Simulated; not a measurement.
# 1T FeSe2 monolayer: lattice stability ahead of a resistivity run

Question: is the lattice of 1T FeSe2 monolayer stable, and if so, what are its coupling constant and resistivity?

Method: DFT LDA, scalar-relativistic, plane waves, PAW.

Most raw output is cut from this account.

### Step 1. The structure

The cell holds 3 atoms: 1 Fe and 2 Se. Cell: a = 3.450 Å, b = 3.450 Å, c = 16.340 Å, α = 90.0°, β = 90.0°, γ = 120.0°. Vacuum lies along c.

Structure file:

```cif
data_structure
_symmetry_space_group_name_H-M 'P 1'
_symmetry_Int_Tables_number 1
_cell_length_a 3.4500
_cell_length_b 3.4500
_cell_length_c 16.3400
_cell_angle_alpha 90.000
_cell_angle_beta 90.000
_cell_angle_gamma 120.000
_cell_volume 168.43
loop_
_atom_site_label
_atom_site_type_symbol
_atom_site_fract_x
_atom_site_fract_y
_atom_site_fract_z
_atom_site_occupancy
Fe1 Fe 0.00000 0.00000 0.50000 1
Se2 Se 0.33333 0.66667 0.60220 1
Se3 Se 0.66667 0.33333 0.39780 1
```

### Step 2. A first look on a coarse mesh

A single point on a coarse mesh shows the starting pressure, whether the crystal is a metal and what a step costs.

The input, input.yaml:

```yaml
crystal:
  lattice:
    - [3.45, 0.0, 0.0]
    - [-1.725, 2.98779, 0.0]
    - [0.0, 0.0, 16.34]
  atoms:
    - { symbol: Fe, position: [0.0, 0.0, 0.5], spin: 2.5 }
    - { symbol: Se, position: [0.33333333, 0.66666667, 0.60220318] }
    - { symbol: Se, position: [0.66666667, 0.33333333, 0.39779682] }
  periodic: [true, true, false]
kpoints:
  mp_grid: { grid: [6, 6, 1] }
hamiltonian:
  xc: lda
scf:
  occupations: { method: gaussian, width: 0.1 }
  lower_state_search: "off"
output:
  forces: true
  stress: true
  eigenvalues: true
  populations: true
magnetization:
  spin_polarized: true
```

Run with:

```sh
> dft run input.yaml --threads 4 --pin off --max-ram 16384MiB --backend cpu --events-out ev --progress --plain --runs-dir out
```

Wall time 4.6 s (4 threads of Arm Neoverse V1, shared host); peak memory 0.63 GiB.

This step gave:

- magnetization: 2.197 μB
- absolute magnetization: 2.554 μB
- site moments: 2.296, -0.05677, -0.05677 μB
- metallic on mesh: yes
- gap on the k-mesh: 0 eV

The cell carries a net spin moment of 2.20 μB and an absolute one of 2.55 μB.

### Step 3. Rough relaxation

Large forces or a large pressure at the start call for a first relaxation with loose thresholds.

input.yaml, the sections that differ from step 2:

```yaml
crystal:
  lattice:
    - [3.45, 0.0, 0.0]
    - [-1.725, 2.98779, 0.0]
    - [0.0, 0.0, 16.34]
  atoms:
    - { symbol: Fe, position: [0.0, 0.0, 0.5], spin: 2.53 }
    - { symbol: Se, position: [0.33333333, 0.66666667, 0.60220318] }
    - { symbol: Se, position: [0.66666667, 0.33333333, 0.39779682] }
  periodic: [true, true, false]
scf:
  occupations: { method: gaussian, width: 0.1 }
relax:
  adjacent_minimum: "off"
  f_tol: 0.05
  max_steps: 80
  cell: { stress_2d_tol: 0.02 }
# kpoints, hamiltonian, output, magnetization: as in step 2
```

Elapsed: 22 s, on 4 threads; peak memory 0.66 GiB; 82 s of CPU time.

Step by step:

| step | energy less that of the first step (eV) | largest force component (eV/Å) | volume (Å³) |
| --- | --- | --- | --- |
| 1 | 0.0000 | 2.2626 | 314.18 |
| 2 | -0.9244 | 1.3773 | 305.61 |
| 3 | -1.0918 | 1.1702 | 293.33 |
| 4 | -1.2319 | 0.1153 | 283.94 |
| 5 | -1.2391 | 0.0277 | 278.18 |
| 6 | -1.2391 | 0.0008 | 278.02 |
| 7* | -1.2374 | 0.0015 | 278.02 |

Relaxation steps marked * repeat the geometry before them on a plane-wave basis chosen anew for their cell, so energy and pressure can jump there.

Forces are held to the 12 operations that the run works with; a distortion that breaks them can't arise in this run.

| cell as run | before | after | change |
| --- | --- | --- | --- |
| a (Å) | 3.450 | 3.245 | -5.9 % |
| b (Å) | 3.450 | 3.245 | -5.9 % |

The atoms that moved most (Å, along periodic axes as changes of fractional coordinates times the final cell, across vacuum about the mean position):

| atom | dx | dy | dz | length |
| --- | --- | --- | --- | --- |
| Se2 | 0.000 | 0.000 | -0.255 | 0.255 |
| Se3 | 0.000 | 0.000 | 0.255 | 0.255 |

Final coordinates:

```xyz
3
Lattice="3.2454 0.0000 0.0000 -1.6227 2.8106 0.0000 0.0000 0.0000 30.4800" Properties=species:S:1:pos:R:3
Fe    0.0000    0.0000    8.1700
Se    0.0000    1.8737    9.5852
Se    1.6227    0.9369    6.7548
```

Numbers from this step:

```yaml
magnetization: 1.556 μB
absolute_magnetization: 1.603 μB
site_moments: 1.420, 0.01827, 0.01827 μB
```

The relaxation ends with a largest force component of 0.0015 eV/Å.

### Step 4. Relaxing cell and atoms

Lattice constant and positions set the bands and the force constants, so the cell is relaxed first.

input.yaml, the sections that differ from step 3:

```yaml
crystal:
  lattice:
    - [3.2453693627, 0.0, 0.0]
    - [-1.6226846814, 2.8105723128, 0.0]
    - [0.0, 0.0, 30.4799998448]
  atoms:
    - { symbol: Fe, position: [0.0, 0.0, 0.2680446208], spin: 1.56 }
    - { symbol: Se, position: [0.3333333333, 0.6666666667, 0.3144760302] }
    - { symbol: Se, position: [0.6666666667, 0.3333333333, 0.2216132114] }
  periodic: [true, true, false]
kpoints:
  mp_grid: { grid: [12, 12, 1] }
relax:
  adjacent_minimum: "off"
  f_tol: 0.005
  max_steps: 80
  cell: { stress_2d_tol: 0.02 }
# hamiltonian, scf, output, magnetization: as in step 3
```

Elapsed: 30 s, on 4 threads; peak memory 0.75 GiB; 1.9 min of CPU time.

Step by step:

| step | energy less that of the first step (eV) | largest force component (eV/Å) | volume (Å³) |
| --- | --- | --- | --- |
| 1 | 0.0000 | 0.0033 | 278.02 |
| 2 | 0.0000 | 0.0027 | 278.39 |
| 3 | 0.0000 | 0.0019 | 278.58 |
| 4 | 0.0000 | 0.0019 | 278.58 |

The log counts 1 steps on a newly chosen plane-wave basis, not all of them marked here; energy and pressure can jump at such steps.

| cell as run | before | after | change |
| --- | --- | --- | --- |
| a (Å) | 3.245 | 3.249 | +0.1 % |
| b (Å) | 3.245 | 3.249 | +0.1 % |

Final coordinates:

```xyz
3
Lattice="3.2486 0.0000 0.0000 -1.6243 2.8134 0.0000 0.0000 0.0000 30.4800" Properties=species:S:1:pos:R:3
Fe    0.0000    0.0000    8.1700
Se    0.0000    1.8756    9.5840
Se    1.6243    0.9378    6.7560
```

Numbers from this step:

| Property | Result |
| --- | --- |
| magnetization | 1.569 μB |
| absolute magnetization | 1.617 μB |
| site moments | 1.430, 0.01952, 0.01952 μB |

### Step 5. Tight relaxation

Phonons are second derivatives about the minimum, so the remaining forces must be small: the thresholds are tightened.

The input, input.yaml:

```yaml
crystal:
  lattice:
    - [3.2486178107, 0.0, 0.0]
    - [-1.6243089054, 2.8133855512, 0.0]
    - [0.0, 0.0, 30.4799998448]
  atoms:
    - { symbol: Fe, position: [0.0, 0.0, 0.2680446208], spin: 1.57 }
    - { symbol: Se, position: [0.3333333333, 0.6666666667, 0.314436208] }
    - { symbol: Se, position: [0.6666666667, 0.3333333333, 0.2216530336] }
  periodic: [true, true, false]
kpoints:
  mp_grid: { grid: [9, 9, 1] }
hamiltonian:
  xc: lda
scf:
  occupations: { method: gaussian, width: 0.15 }
output:
  forces: true
  stress: true
  eigenvalues: true
  populations: true
magnetization:
  spin_polarized: true
relax:
  adjacent_minimum: "off"
  f_tol: 0.001
  max_steps: 60
  cell: { stress_2d_tol: 0.002 }
```

Run time: 19 s. Hardware: 4 threads; peak memory 0.72 GiB.

Step by step:

| step | energy less that of the first step (eV) | largest force component (eV/Å) | volume (Å³) |
| --- | --- | --- | --- |
| 1 | 0.0000 | 0.0261 | 278.58 |
| 2 | -0.0003 | 0.0082 | 277.89 |
| 3 | -0.0003 | 0.0008 | 277.44 |
| 4 | -0.0003 | 0.0007 | 277.44 |

The log counts 1 steps on a newly chosen plane-wave basis, not all of them marked here; energy and pressure can jump at such steps.

| cell as run | before | after | change |
| --- | --- | --- | --- |
| a (Å) | 3.249 | 3.242 | -0.2 % |
| b (Å) | 3.249 | 3.242 | -0.2 % |

The relaxed structure:

```xyz
3
Lattice="3.2420 0.0000 0.0000 -1.6210 2.8077 0.0000 0.0000 0.0000 30.4800" Properties=species:S:1:pos:R:3
Fe    0.0000    0.0000    8.1700
Se    0.0000    1.8718    9.5853
Se    1.6210    0.9359    6.7547
```

Numbers from this step:

* magnetization: 1.445 μB
* absolute magnetization: 1.502 μB
* site moments: 1.348, 0.008024, 0.008024 μB

### Step 6. Phonons by linear response: q 2×2×1, k 6×6×1

Couplings are defined for a stable lattice alone, so phonons come first.

The input, input.yaml:

```yaml
crystal:
  lattice:
    - [3.2420047029, 0.0, 0.0]
    - [-1.6210023515, 2.8076584319, 0.0]
    - [0.0, 0.0, 30.4799998448]
  atoms:
    - { symbol: Fe, position: [0.0, 0.0, 0.2680446208], spin: 1.48 }
    - { symbol: Se, position: [0.3333333333, 0.6666666667, 0.314476765] }
    - { symbol: Se, position: [0.6666666667, 0.3333333333, 0.2216124766] }
  periodic: [true, true, false]
kpoints:
  mp_grid: { grid: [6, 6, 1] }
hamiltonian:
  xc: lda
scf:
  occupations: { method: gaussian, width: 0.15 }
output:
  eigenvalues: true
  populations: true
magnetization:
  spin_polarized: true
phonons:
  method: dfpt
  qmesh: [2, 2, 1]
  temperatures: { t_max: 1000, t_step: 50 }
  qpath:
    path:
      - [0.0, 0.0, 0.0]
      - [0.5, 0.0, 0.0]
      - [0.33333333, 0.33333333, 0.0]
      - [0.0, 0.0, 0.0]
    npoints: 10
```

Elapsed: 3 min, on 4 threads; peak memory 2.5 GiB; 11 min of CPU time.

Numbers from this step:

```yaml
magnetization: 1.555 μB
absolute_magnetization: 1.602 μB
site_moments: 1.419, 0.01846, 0.01846 μB
share_of_imaginary_modes_in_the_plain_interpolation_between_solved_wavevectors: 0.0831
highest_frequency_solved_or_plainly_interpolated: 305 cm⁻¹
```

Solved on the 2×2×1 mesh alone; all other wavevectors are interpolated. Phonon branches along the path, in cm⁻¹:

| point | branch 1 | branch 2 | branch 3 | branch 4 | branch 5 | branch 6 | branch 7 | branch 8 | branch 9 |
| --- | --- | --- | --- | --- | --- | --- | --- | --- | --- |
| Γ | 0 | 0 | 0 | 159 | 159 | 207 | 236 | 236 | 305 |
| halfway | -9 | 70 | 81 | 154 | 164 | 179 | 246 | 257 | 291 |
| M | -102 | 88 | 114 | 159 | 182 | 189 | 254 | 258 | 278 |
| halfway | -82 | 87 | 114 | 164 | 171 | 182 | 259 | 260 | 275 |
| K | 37 | 37 | 113 | 169 | 169 | 173 | 263 | 263 | 270 |
| halfway | -20 | 68 | 96 | 158 | 166 | 170 | 250 | 259 | 287 |
| Γ | 0 | 0 | 0 | 159 | 159 | 207 | 236 | 236 | 305 |

Lowest modes at the softest wavevector of the mesh. Modes at q = (0.000, 0.500, 0.000), with each element's share of the kinetic energy (negative means imaginary):

| mode | frequency (cm⁻¹) | Fe % | Se % |
| --- | --- | --- | --- |
| 1 | -102.1 | 51 | 49 |
| 2 | 87.6 | 26 | 74 |
| 3 | 114.4 | 31 | 69 |
| 4 | 159.3 | 0 | 100 |
| 5 | 181.9 | 0 | 100 |
| 6 | 188.9 | 0 | 100 |

Displacements in mode 1 (-102.1 cm⁻¹), the largest set to 1, in the home cell:
```
Fe1  0.00  1.00 -0.08
Se2  0.00  0.07  0.59
Se3  0.00 -0.07 -0.59
```

Displacements in mode 6 (188.9 cm⁻¹), the largest set to 1, in the home cell:
```
Fe1  0.00  0.00  0.00
Se2  0.00 -1.00  0.24
Se3  0.00 -1.00  0.24
```

Among the solved wavevectors the lowest mode, translations apart, is -102 cm⁻¹, imaginary.

### Step 7. Lattice stability: q 3×3×1, k 9×9×1

An imaginary mode on so few k-points may come from the sampling, so the phonons are repeated with another q and k mesh.

Edit input.yaml of step 6 so:

```diff
@@ -11,3 +11,3 @@
 kpoints:
-  mp_grid: { grid: [6, 6, 1] }
+  mp_grid: { grid: [9, 9, 1] }
 hamiltonian:
@@ -23,3 +23,3 @@
   method: dfpt
-  qmesh: [2, 2, 1]
+  qmesh: [3, 3, 1]
   temperatures: { t_max: 1000, t_step: 50 }
```

Elapsed: 6.8 min, on 4 threads; peak memory 2.2 GiB.

Numbers from this step:

```yaml
magnetization: 1.445 μB
absolute_magnetization: 1.502 μB
site_moments: 1.348, 0.008024, 0.008024 μB
share_of_imaginary_modes_in_the_plain_interpolation_between_solved_wavevectors: 0.1159
highest_frequency_solved_or_plainly_interpolated: 296.2 cm⁻¹
```

Solved on the 3×3×1 mesh alone; all other wavevectors are interpolated. The phonon branches at the labelled points (cm⁻¹):

| point | branch 1 | branch 2 | branch 3 | branch 4 | branch 5 | branch 6 | branch 7 | branch 8 | branch 9 |
| --- | --- | --- | --- | --- | --- | --- | --- | --- | --- |
| Γ | 0 | 0 | 0 | 155 | 155 | 203 | 229 | 229 | 296 |
| halfway | -32 | 44 | 46 | 159 | 177 | 187 | 242 | 250 | 274 |
| M | -115 | 74 | 111 | 164 | 182 | 196 | 237 | 250 | 260 |
| halfway | -115 | 36 | 105 | 172 | 176 | 194 | 240 | 249 | 262 |
| K | -94 | -94 | 101 | 177 | 177 | 192 | 243 | 243 | 265 |
| halfway | -52 | 31 | 64 | 166 | 181 | 182 | 244 | 250 | 270 |
| Γ | 0 | 0 | 0 | 155 | 155 | 203 | 229 | 229 | 296 |

Lowest modes at the softest wavevector of the mesh. Modes at q = (0.333, 0.333, 0.000), with each element's share of the kinetic energy (negative means imaginary):

| mode | frequency (cm⁻¹) | Fe % | Se % |
| --- | --- | --- | --- |
| 1 | -94.1 | 55 | 45 |
| 2 | -94.1 | 55 | 45 |
| 3 | 100.7 | 28 | 72 |
| 4 | 177.1 | 0 | 100 |
| 5 | 177.1 | 0 | 100 |
| 6 | 192.1 | 0 | 100 |

Displacements in mode 2 (-94.1 cm⁻¹), the largest set to 1, in the home cell (x, y, z of the real part, then of the imaginary part):
```
Fe1  1.00 -0.05  0.00  0.09  0.20  0.00
Se2 -0.17  0.01 -0.06 -0.01 -0.17  0.53
Se3  0.10  0.24 -0.32  0.24 -0.10  0.16
```

Displacements in mode 6 (192.1 cm⁻¹), the largest set to 1, in the home cell (x, y, z of the real part, then of the imaginary part):
```
Fe1  0.00  0.00  0.00  0.00  0.00  0.00
Se2 -0.50 -0.87  0.00 -0.87  0.50  0.00
Se3 -0.50 -0.87  0.00  0.87 -0.50  0.00
```

The modes has structure finer than the step of the table below, so its rows give means over 10 cm⁻¹, whole bins alone (the curve runs from -125 to 315 cm⁻¹). Peaks (cm⁻¹: height): Fe -111.5: 0.0143, 101.8: 0.00989, 243.1: 0.0721, 262.5: 0.0513; Se 32.6: 0.0220, 101.8: 0.0244, 182.1: 0.0927, 248.6: 0.0539, 262.5: 0.0219.

Phonopy on the run's constants, 21x21x1 mesh, Gaussian sigma 3.1 cm⁻¹. Modes against wavenumber; means over each step; values in 1/cm⁻¹/cell:

| wavenumber (cm⁻¹) | Fe | Se |
| --- | --- | --- |
| -120 | 0.00320 | 0.00254 |
| -110 | 0.0131 | 0.0105 |
| -100 | 0.00846 | 0.00712 |
| -90 | 0.00473 | 0.00429 |
| -80 | 0.00411 | 0.00392 |
| -70 | 0.00336 | 0.00340 |
| -60 | 0.00311 | 0.00335 |
| -50 | 0.00313 | 0.00351 |
| -40 | 0.00221 | 0.00272 |
| -30 | 0.00170 | 0.00225 |
| -20 | 0.00129 | 0.00215 |
| -10 | 0.00232 | 0.00558 |
| 0 | 0.00114 | 0.00224 |
| 10 | 0.00341 | 0.00706 |
| 20 | 0.00582 | 0.0130 |
| 30 | 0.00815 | 0.0195 |
| 40 | 0.00627 | 0.0152 |
| 50 | 0.00591 | 0.0134 |
| 60 | 0.00492 | 0.0117 |
| 70 | 0.00500 | 0.0120 |
| 80 | 0.00285 | 0.00731 |
| 90 | 0.00360 | 0.00906 |
| 100 | 0.00808 | 0.0199 |
| 110 | 0.00342 | 0.00837 |
| 120 | 1.0e-4 | 2.5e-4 |
| 130 | 0 | 0 |
| 140 | 0 | 8.0e-6 |
| 150 | 4.5e-6 | 0.00637 |
| 160 | 1.1e-4 | 0.0473 |
| 170 | 5.4e-4 | 0.0628 |
| 180 | 0.00185 | 0.0879 |
| 190 | 0.00125 | 0.0751 |
| 200 | 2.2e-4 | 0.0163 |
| 210 | 5.6e-6 | 1.9e-4 |
| 220 | 2.4e-4 | 8.8e-5 |
| 230 | 0.00947 | 0.00421 |
| 240 | 0.0584 | 0.0361 |
| 250 | 0.0453 | 0.0418 |
| 260 | 0.0346 | 0.0165 |
| 270 | 0.0226 | 0.00887 |
| 280 | 0.00876 | 0.00320 |
| 290 | 0.00585 | 0.00211 |
| 300 | 0.00122 | 4.3e-4 |
| 310 | 3.6e-6 | 9.0e-7 |

No LO-TO term; unit eigenvectors of the mass-weighted matrix. Modes at Γ, with each element's share of the kinetic energy:

| mode | frequency (cm⁻¹) | symmetry | Fe % | Se % |
| --- | --- | --- | --- | --- |
| 1 | 0.0 | unnamed | 26 | 74 |
| 2 | 0.0 | unnamed | 26 | 74 |
| 3 | 0.0 | unnamed | 26 | 74 |
| 4 | 155.2 | Eg | 0 | 100 |
| 5 | 155.2 | Eg | 0 | 100 |
| 6 | 202.6 | A1g | 0 | 100 |
| 7 | 228.8 | Eu | 74 | 26 |
| 8 | 228.8 | Eu | 74 | 26 |
| 9 | 296.2 | A2u | 74 | 26 |

Displacements in mode 5 (155.2 cm⁻¹), the largest set to 1:
```
Fe1  0.00  0.00  0.00
Se2 -1.00 -0.76  0.00
Se3  1.00  0.76  0.00
```

Displacements in mode 8 (228.8 cm⁻¹), the largest set to 1:
```
Fe1  1.00  0.00  0.00
Se2 -0.35  0.00  0.00
Se3 -0.35  0.00  0.00
```

Among the solved wavevectors the lowest mode, translations apart, is -94.1 cm⁻¹, imaginary.

### Step 8. Outcome

```json
{"phonon run of the rows without a label of their own": "LDA, q 3×3×1, k 9×9×1", "softest mode on the q mesh": "-94.1 cm⁻¹ at q = (0.333, 0.333, 0)", "highest frequency, solved or plainly interpolated": "296 cm⁻¹"}
```

In words: The lattice is dynamically unstable at this level: a mode at q = (0.333, 0.333, 0) is imaginary, 94.1i cm⁻¹, so no harmonic coupling constant or resistivity is defined for this structure. These meshes are coarse, and single modes of a metal can move by tens of cm⁻¹ with the k mesh. The coarser mesh found an imaginary mode at another wavevector, which this mesh lacks. The magnetic order is the one that this small cell was started in and need not be the ground state. The structure was built by hand as an ordered model, and its stability against other phases was not tested.

[Logs are printed without paths, hosts, clocks, repeated set-up lines and the standing remarks that a program may print on its own settings, such as how far it seeks lower states.]

[Hosts, paths, dates, database ids (printed as entryN), source tags and the programs' standing remarks are cut or masked in the printed files.]
